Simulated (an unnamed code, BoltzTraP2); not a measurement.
## Carriers in LiCuI2 (invented, started as alpha-NaFeO2)

Wanted: the gap, valleys, effective masses and constant-relaxation-time transport of LiCuI2 (invented, started as alpha-NaFeO2).

Main program and level: unnamed code; DFT PBE, scalar-relativistic, plane waves, PAW.

### Step 1. Set-up

Symmetry: R-3m, No. 166, trigonal system. The conventional cell has a = 4.193 Å, b = 4.193 Å, c = 20.542 Å, α = 90.00°, β = 90.00°, γ = 120.00°. Li has 6 I at 2.96 to 2.97 Å nearest. Nearest to Cu lie 6 I at 2.96 to 2.97 Å. Nearest to I lie 3 Li at 2.96 to 2.97 Å and 3 Cu at 2.96 to 2.97 Å. Farther neighbours and most contacts between anions are not listed.

### Step 2. A first look on a coarse mesh

A cheap first run: it tells metal from semiconductor and sets the mesh and the occupations of what follows.

Contents of input.yaml:

```yaml
crystal:
  lattice:
    - [2.096572, 1.210456, 6.847374]
    - [-2.096572, 1.210456, 6.847374]
    - [0.0, -2.420912, 6.847374]
  atoms:
    - { symbol: Li, position: [1.0, 0.0, 0.0] }
    - { symbol: Cu, position: [0.5, 0.5, 0.5] }
    - { symbol: I, position: [0.25, 0.25, 0.25] }
    - { symbol: I, position: [0.75, 0.75, 0.75] }
kpoints:
  mp_grid: { grid: [6, 6, 6] }
hamiltonian:
  xc: pbe
scf:
  occupations: { method: gaussian, width: 0.1 }
output:
  forces: true
  stress: true
  eigenvalues: true
```

Started as:

```bash
dft run input.yaml --threads 2 --pin off --max-ram 5120MiB --backend cpu --events-out ev --progress --plain --runs-dir out
```

Numbers of over 12 decimals in the logs are rounded to 6 here.

Log:

```text
basis.fft_grid_basis auto: the FFT boxes are laid along the combinations [[1, 0, -1], [0, 1, -1], [0, 0, 1]] of the cell's own vectors, 4.193, 4.193 and 7.263 Å long. The dense box has 30×30×50 points. Along the cell's own vectors, as sized, it would have 50×50×50, 2.78 times as many. Of the 12 symmetry operations that the crystal satisfies within crystal.symmetry.tolerance (time reversal apart; of a slab, those that [...]
Engine: dft, x86_64-unknown-linux-gnu
Pseudopotentials: kind: paw
Pseudopotential: Li, paw, valence charge 3, recommended cutoff 420 eV (normal), Li.paw
Pseudopotential: Cu, paw, valence charge 19, recommended cutoff 420 eV (normal), Cu.paw
Pseudopotential: I, paw, valence charge 17, recommended cutoff 420 eV (normal), I.paw
Functional definition: PBE
  parameter kappa = 0.804
  parameter beta = 0.066725
  exchange = pbe_x(kappa = kappa, mu = beta*pi^2/3)
  correlation = pbe_c(beta = beta)
Crystal: 4 atoms, lattice volume = 104.264 Å³
Basis set: ecut = 420 eV, 1973 PW (Γ), FFT grids on a1−a3, a2−a3, a3, exchange–correlation on 60×60×100 points (8 copies of the dense FFT grid, shifted against one another)
Bands: 34, of which v1, the nominal top of the filled ones, is band 28 counted from 1 (27 counted from 0)
Symmetry: 12 space group operations
Space group: R-3m (ITA 166), of the structure as read, at distance tolerance 4.7e-5 Å
k-points: 32 of 216
Non-local potential: Li, projectors of the file, l = 0: 3, l = 1: 2, l = 2: 1
Non-local potential: Cu, projectors of the file, l = 0: 3, l = 1: 2, l = 2: 3, l = 3: 1
Non-local potential: I, projectors of the file, l = 0: 2, l = 1: 2, l = 2: 2, l = 3: 2
PAW form: soft (Blöchl's): semilocal exchange-correlation on the pseudo side does not see the compensation charge
PAW one-centre angular grid: Li, 110 points (default); XC on 64 Gauss nodes
PAW one-centre angular grid: Cu, 590 points (default); XC on 64 Gauss nodes
PAW one-centre angular grid: I, 590 points (default); XC on 64 Gauss nodes
Initial density: superposition of atomic densities (neutral atoms: chi_scale 0, normalization atom), corrected by the library's trained network
Initial wavefunctions: pseudopotential atomic-orbital guess
Functional: x = pbe(κ = 0.804, μ = 0.219515), c = pbe(β = 0.066725)
SCF iter   1: F=—  HF=-21857.748095 eV  |F-HF|=—  |Δ(HF+E_count)|=         —  Δρ=1.54e-3  dr2=4.75e-3  ethr=1.77e-3  ⟨swp⟩=7.3  Hψ=4834  notcnv=0
preconditioner: auto → Resta (q_TF=auto, 2.460 Å⁻¹)  ε∞=5.6  [insulator: Δε(μ)=1.362 eV  Ē_g=8.607 eV  σ=0.100 eV  W_gap=1.00  n_scr=28 (ndim 8)  ℏωp=18.5 eV  f_vac=0.018  D(μ)=0.00/eV (n_scr^D=0)  ε∞_Penn≈5.6]
SCF iter   2: F=—  HF=-21857.747279 eV  |F-HF|=—  |Δ(HF+E_count)|=   8.16e-4  Δρ=1.43e-3  dr2=1.43e-3  ethr=8.48e-6  ⟨swp⟩=2.1  Hψ=2011  notcnv=0  defer=1
SCF iter   3: F=—  HF=-21857.747021 eV  |F-HF|=—  |Δ(HF+E_count)|=   2.58e-4  Δρ=7.93e-4  dr2=8.43e-4  ethr=2.55e-6  ⟨swp⟩=2.0  Hψ=1937  notcnv=0
automatic band count: iteration 3 solves 33 bands in place of 34: the levels show a gap, and the empty bands left out lie too high to hold charge; the band table lists the bands solved (type scf.n_extra_bands for more)
SCF iter   4: F=—  HF=-21857.746815 eV  |F-HF|=—  |Δ(HF+E_count)|=   2.06e-4  Δρ=2.07e-4  dr2=2.99e-5  ethr=1.51e-6  ⟨swp⟩=2.0  Hψ=1392  notcnv=0
SCF iter   5: F=—  HF=-21857.746820 eV  |F-HF|=—  |Δ(HF+E_count)|=   4.92e-6  Δρ=1.29e-4  dr2=1.28e-5  ethr=5.34e-8  ⟨swp⟩=2.1  Hψ=1459  notcnv=0
SCF iter   6: F=—  HF=-21857.746819 eV  |F-HF|=—  |Δ(HF+E_count)|=   1.98e-7  Δρ=3.78e-5  dr2=1.56e-6  ethr=2.29e-8  ⟨swp⟩=2.0  Hψ=1324  notcnv=0
SCF iter   7: F=—  HF=-21857.746819 eV  |F-HF|=—  |Δ(HF+E_count)|=   8.17e-8  Δρ=7.84e-6  dr2=1.11e-7  ethr=2.78e-9  ⟨swp⟩=2.0  Hψ=1405  notcnv=0
SCF iter   8: F=-21857.746819 eV  HF=-21857.746819 eV  |F-HF|=4.73e-10  |Δ(HF+E_count)|=   2.55e-8  Δρ=1.20e-6  dr2=1.77e-9  ethr=1.79e-10  ⟨swp⟩=7.7  Hψ=4664  notcnv=0
SCF 1 converged in 8 iterations: F = -21857.746819 eV  dr2 = 1.77e-9
  greatest PAW one-centre occupation: 1.000 electrons in one spin orbital (limit 2), on the Cu atom at site 1 (counted from 0), in its partial waves of l = 0
SCF converged after 8 iterations
Free energy (F): -21857.746819 eV
Harris-Foulkes:  -21857.746819 eV  (|F-HF|=4.73e-10)
Internal energy: -21857.746819 eV  (E = F + TS)
E sigma→0 (E₀):  -21857.746819 eV
Fermi energy:    7.802793 eV
--- Per-component energies (eV) ---
  E_band       = -1312.360843
  E_kinetic    = 699.129424
  E_local      = -9985.450214  (includes V_loc(G=0)·N_el)
  E_nonlocal   = 196.782131
  E_hartree    = 4746.538402
  E_xc         = -352.696757
  E_vxc        = -381.666349  (∫ρ·V_xc dr)
  E_paw        = -11336.148537  (= ΣΔE_a)
  E_vpaw       = -1334.231454  (= ΣTr[D̂ρ^β])
  E_aug_tail   = 0.000269  (compensation charges beyond the density's cutoff)
  E_ewald      = -5825.901536
  E_smearing   = -0.000000  (= −TS)
  E_closure    = 0.000000  (closes the sum)
  Σ components = -21857.746819   (vs F -21857.746819, Δ=0.00e0)
--- Forces (eV/Å), atoms counted from 1 ---
  atom   1  Li    -0.00000000     0.00000000    -0.00000000
  atom   2  Cu     0.00000000     0.00000000    -0.00000000
  atom   3  I     -0.00000000    -0.00000000    -0.42843377
  atom   4  I      0.00000000     0.00000000     0.42843377
  max |Σ_I F_I| component: 1.61e-28 eV/Å
--- Stress (GPa, compression-positive) ---
       -0.854808       0.000000       0.000000
        0.000000      -0.854808      -0.000000
        0.000000      -0.000000      -1.271557
  P = ⅓ Tr σ = -0.9937 GPa (-9.937 kbar)
--- Band table (eV; the first three rows and the last of 32) ---
  k-point 0: bands = [... 24 lower, 6.1515, 6.2017, 7.0065, 7.0065, 8.9893, 10.4733, 12.1152, 12.1153, ... 1 higher]
  k-point 1: bands = [... 24 lower, 6.3067, 6.3131, 6.8028, 6.8794, 9.7907, 11.1800, 12.1928, 12.7208, ... 1 higher]
  k-point 2: bands = [... 24 lower, 6.3072, 6.3479, 6.7739, 6.7793, 9.5827, 11.3818, 12.3106, 13.3029, ... 1 higher]
  k-point 31: bands = [... 24 lower, 6.1516, 6.2170, 7.0699, 7.0699, 10.1985, 10.9792, 13.0188, 13.1434, ... 1 higher]
```

Run time: 2.1 s. Hardware: 2 threads of Intel Xeon Platinum 8488C (Sapphire Rapids), shared host; peak memory 0.49 GiB.

In the SCF lines HF is the Harris–Foulkes energy and dr2 the Hartree energy of the density residual, in eV; the loop may stop once dr2 is under the threshold and the program's other checks hold. Hψ counts applications of the Hamiltonian.

Numbers from this step:

```
free energy                         : -21857.7468 eV
pressure                            : -0.9937 GPa
energy per atom                     : -5464.4367 eV
volume per atom                     : 26.07 Å³
VBM k                               : 0, -0.5, -0.5
CBM k                               : 0, -0.5, -0.5
gap on the ground-state mesh        : 1.335 eV
direct gap on the ground-state mesh : 1.335 eV
```

Force by atom:

| atom | x (eV/Å) | y (eV/Å) | z (eV/Å) | size |
| --- | --- | --- | --- | --- |
| Li1 | 0.000 | 0.000 | 0.000 | 0.000 |
| Cu2 | 0.000 | 0.000 | 0.000 | 0.000 |
| I3 | 0.000 | 0.000 | -0.428 | 0.428 |
| I4 | 0.000 | 0.000 | 0.428 | 0.428 |

The cell starts near rest (-1.0 GPa), and the mesh shows a gap of 1.34 eV.

(Part 1 of 5 ends here.)

[Launcher and loader lines and one remark on files are left out of these logs.]

[Logs are printed without paths, hosts, clocks, repeated set-up lines and the standing remarks that a program may print on its own settings, such as how far it seeks lower states.]

[Hosts, paths, dates, database ids (printed as entryN), source tags and the programs' standing remarks are cut or masked in the printed files.]
